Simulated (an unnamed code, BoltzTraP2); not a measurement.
# Carriers in NaCuH2 (invented, alpha-NaFeO2 type), part 4 of 4

Wanted: the gap, valleys, effective masses and constant-relaxation-time transport of NaCuH2 (invented, alpha-NaFeO2 type).

unnamed code; DFT PBE, scalar-relativistic, plane waves, PAW.

So far, hole density-of-states mass at 300 K (m_e): step 10 (Boltzmann transport at constant relaxation time) 3.41.

## 11. The same bands in BoltzTraP2

BoltzTraP2 reads the same dense bands, as an independent check.

This step: DFT PBE, scalar-relativistic, plane waves, PAW; rigid bands, constant relaxation time (BoltzTraP2 26.3.1).

Run with:

```sh
btp2 -vv -n 2 interpolate -m 10 -e -0.1 -E 0.1 boltztrap.boltztrap
btp2 -vv -n 2 integrate interpolation.bt2 200:900:200
```

Numbers of over 12 decimals in the logs are rounded to 6 here.

The program printed:

```text
[... loader messages cut ...]
INFO    │ successfully loaded a VASP calculation
INFO    │ Fermi energy: 0.311118
INFO    │ Number of independent second-order linear response tensors: 2
INFO    │ Nvalence (before BANDANA) = 30.0
INFO    │ BANDANA output
INFO    │ 13 0.206231 0.263177 True
INFO    │ 14 0.207833 0.288340 True
INFO    │ 15 0.333627 0.454911 True
INFO    │ 16 0.351782 0.634333 True
INFO    │ Nvalence (after BANDANA chops off low and high lying bands) = 4.0
INFO    │ there are 580 irreducible k points in the input
INFO    │ 5800 irreducible k points have been requested
INFO    │ 12 unique rotations
INFO    │ 69600 total k points in the sphere
INFO    │ 6043 irreducible k points have been generated
INFO    │ the interpolation took 1.9 s
INFO    │ about to save the results to <dir>
INFO    │ saving the results took 0.149 s
INFO    │ successfully loaded a BT2 calculation
INFO    │ Fermi energy: 0.311118
INFO    │ sucessfully loaded interpolation.bt2
INFO    │ rebuilding the bands took 1.09 s
INFO    │ computing the DOS took 0.583 s
INFO    │ smoothing the DOS took 0.000833 s
INFO    │ Temperatures: [200. 400. 600. 800.]
INFO    │ Fermi level from DFT: 0.311118
INFO    │ Refined Fermi level: 0.310874
INFO    │ Intrinsic chemical potential for each T: [0.31087399 0.31087399 0.31087399 0.31087399]
INFO    │ Chemical potentials: [0.22949473 0.22981138 0.23012803 ... 0.61042565 0.6107423  0.61105895]
INFO    │ computing the FD moments took 0.544 s
INFO    │ trace output file: interpolation.trace
INFO    │ conductivity/seebeck output file: interpolation.condtens
INFO    │ Hall coefficient output file: interpolation.halltens
INFO    │ JSON output file: interpolation.btj
```

Wall time 8.2 s (2 threads of Arm Neoverse V2, shared host); peak memory 0.64 GiB; 9.4 s of CPU time.

Resolved: 1.6 or more steps of the interpolation mesh to the thermal or Fermi wavevector, and some 400 points in the thermal shell; interpolated between the rows of .condtens and .halltens to the stated doping; y agrees with x. Transport, by row, the first 40 of 48 rows:

```csv
T (K),"doping (cm^-3, + holes)",mu - E_VBM (eV),S x (uV/K),S z (uV/K),sigma/tau x (1/(Ω m s)),sigma/tau z (1/(Ω m s)),kappa_e/tau x (W/(m K s)),kappa_e/tau z (W/(m K s)),"R_H xyz, B along z (cm³/C)",resolved by the mesh
200,-1.00e21,1.302,-57.7,-71.9,8.38e19,2.46e19,3.84e14,1.11e14,-0.00426,no
200,-3.00e20,1.236,-127.5,-153.3,2.69e19,5.84e18,1.01e14,2.42e13,-0.0148,no
200,-1.00e20,1.204,-212.8,-244.6,8.96e18,1.71e18,3.14e13,6.79e12,-0.0468,no
200,-3.00e19,1.179,-313.6,-348.3,2.68e18,4.83e17,9.06e12,1.89e12,-0.16,no
200,-1.00e19,1.159,-407.5,-443.1,8.92e17,1.58e17,2.99e12,6.17e11,-0.484,no
200,-1.00e18,1.118,-605.5,-641.5,8.92e16,1.56e16,2.97e11,6.08e10,-4.86,no
200,1.00e18,0.0752,607.9,609.8,4.61e16,2.32e16,1.75e11,9.14e10,4.71,yes
200,1.00e19,0.0349,410.3,412.4,4.61e17,2.32e17,1.76e12,9.20e11,0.47,yes
200,3.00e19,0.0147,317.2,319.7,1.38e18,6.94e17,5.34e12,2.79e12,0.156,yes
200,1.00e20,-0.0104,219.6,222.7,4.58e18,2.31e18,1.83e13,9.52e12,0.046,yes
200,3.00e20,-0.0409,141.4,145,1.35e19,6.88e18,5.73e13,3.00e13,0.0147,no
200,1.00e21,-0.0938,80.7,84.7,4.28e19,2.24e19,1.94e14,1.07e14,0.00391,yes
400,-1.00e21,1.295,-102.9,-128.2,8.21e19,2.54e19,6.47e14,2.14e14,-0.00415,yes
400,-3.00e20,1.218,-191.7,-223.7,2.59e19,6.69e18,1.79e14,5.29e13,-0.0145,yes
400,-1.00e20,1.17,-282.9,-317.4,8.71e18,2.11e18,5.72e13,1.63e13,-0.0443,yes
400,-3.00e19,1.125,-385.6,-421,2.62e18,6.19e17,1.69e13,4.75e12,-0.149,yes
400,-1.00e19,1.086,-480,-515.7,8.73e17,2.05e17,5.60e12,1.57e12,-0.447,yes
400,-1.00e18,1.006,-678.2,-714,8.74e16,2.04e16,5.57e11,1.56e11,-4.48,yes
400,1.00e18,0.1926,710.1,718.1,4.31e16,2.25e16,3.33e11,1.87e11,4.23,yes
400,1.00e19,0.1129,512.1,520.1,4.30e17,2.25e17,3.34e12,1.88e12,0.423,yes
400,3.00e19,0.0743,418.2,426.2,1.29e18,6.74e17,1.00e13,5.63e12,0.141,yes
400,1.00e20,0.0302,317.1,325.3,4.27e18,2.24e18,3.35e13,1.88e13,0.0417,yes
400,3.00e20,-0.0148,229.5,238.2,1.26e19,6.68e18,1.01e14,5.67e13,0.0135,yes
400,1.00e21,-0.0775,146.5,156.1,3.99e19,2.18e19,3.27e14,1.86e14,0.00371,yes
600,-1.00e21,1.281,-138.7,-168.7,7.86e19,2.62e19,8.47e14,3.16e14,-0.00403,yes
600,-3.00e20,1.189,-233.4,-267.6,2.47e19,7.28e18,2.44e14,8.44e13,-0.014,yes
600,-1.00e20,1.123,-325.9,-361.5,8.32e18,2.36e18,7.95e13,2.70e13,-0.0427,yes
600,-3.00e19,1.058,-428.9,-465.1,2.51e18,6.98e17,2.36e13,7.96e12,-0.143,yes
600,-1.00e19,1,-523.4,-559.7,8.36e17,2.32e17,7.86e12,2.64e12,-0.43,yes
600,-1.00e18,0.8809,-721.6,-758,8.36e16,2.32e16,7.83e11,2.62e11,-4.3,yes
600,1.00e18,0.3278,770.6,779.8,3.94e16,2.14e16,4.17e11,2.31e11,3.81,yes
600,1.00e19,0.2085,572.5,581.6,3.94e17,2.14e17,4.16e12,2.31e12,0.381,yes
600,3.00e19,0.1512,478.2,487.3,1.18e18,6.43e17,1.25e13,6.92e12,0.127,yes
600,1.00e20,0.0872,375.8,384.9,3.91e18,2.14e18,4.14e13,2.30e13,0.0377,yes
600,3.00e20,0.0255,284.7,293.6,1.16e19,6.37e18,1.23e14,6.82e13,0.0123,yes
600,1.00e21,-0.0523,191.7,199.8,3.69e19,2.08e19,3.94e14,2.17e14,0.00341,yes
800,-1.00e21,1.262,-166,-198.5,7.49e19,2.68e19,1.00e15,4.11e14,-0.00391,yes
800,-3.00e20,1.152,-263.6,-299.1,2.34e19,7.67e18,2.94e14,1.15e14,-0.0136,yes
800,-1.00e20,1.069,-356.7,-393.1,7.90e18,2.51e18,9.69e13,3.73e13,-0.0412,yes
800,-3.00e19,0.9831,-459.9,-496.7,2.38e18,7.49e17,2.90e13,1.11e13,-0.138,yes
```

Where its mesh resolves the carriers it lies within 1 µV/K of the own sums, in the mean over directions.

## 12. Summary of results

```json
{
  "gap": "1.197 eV, indirect",
  "valence-band maximum": "Γ–S0 at 0.75",
  "conduction-band minimum": "k = (0, -0.65, -0.35)",
  "electron masses (mₑ)": "0.256, 0.384, 8.09",
  "electron valleys": "6",
  "hole masses (mₑ)": "0.401, 0.583, 4.17",
  "hole valleys": "6",
  "Seebeck coefficient at 300 K, n-type 1e19 cm⁻³ (x, y, z)": "-450, -450, -484 µV/K",
  "Seebeck coefficient at 300 K, p-type 1e19 cm⁻³ (x, y, z)": "469, 469, 474 µV/K"
}
```

In words: NaCuH2 (invented, alpha-NaFeO2 type) has an indirect gap of 1.20 eV at this level, from Γ–S0 at 0.75 to k = (0, -0.65, -0.35), with conductivity masses of 0.45 mₑ (from the curvature) for electrons and 0.68 mₑ for holes. The conduction valley is strongly anisotropic: its heaviest mass is 32 times its lightest. A second conduction valley lies only 0.015 eV higher, about kT at 300 K or less and within the error of the functional, so it shares the electrons and the place of the minimum is not settled. At 1e20 cm⁻³ and 300 K the power factor over τ is larger for electrons, by a factor of 1.5; equal relaxation times are assumed, which favours heavy bands. At low doping and high temperature, carriers excited across this gap cut the Seebeck coefficient and raise the Lorenz number. BoltzTraP2 and the finer own interpolation differ by 0 µV/K in the median over 12 shared points, 0 at most. Between 1e17 and 1e18 cm⁻³ the Seebeck coefficient of holes falls by 198 µV/K, the (k/e) ln 10 = 198 µV/K a decade of a non-degenerate gas. Semilocal functionals usually give gaps that are too small, and light masses that are too light along with them. The structure was built on a prototype and is not known to exist; its stability against other structures was not tested. A zone-centre mode is imaginary: this structure is unstable and would distort. An elastic constant combination is negative: this structure is mechanically unstable.

[Launcher and loader lines and one remark on files are left out of these logs.]

[Logs are printed without paths, hosts, clocks, repeated set-up lines and the standing remarks that a program may print on its own settings, such as how far it seeks lower states.]

[Hosts, paths, dates, database ids (printed as entryN), source tags and the programs' standing remarks are cut or masked in the printed files.]
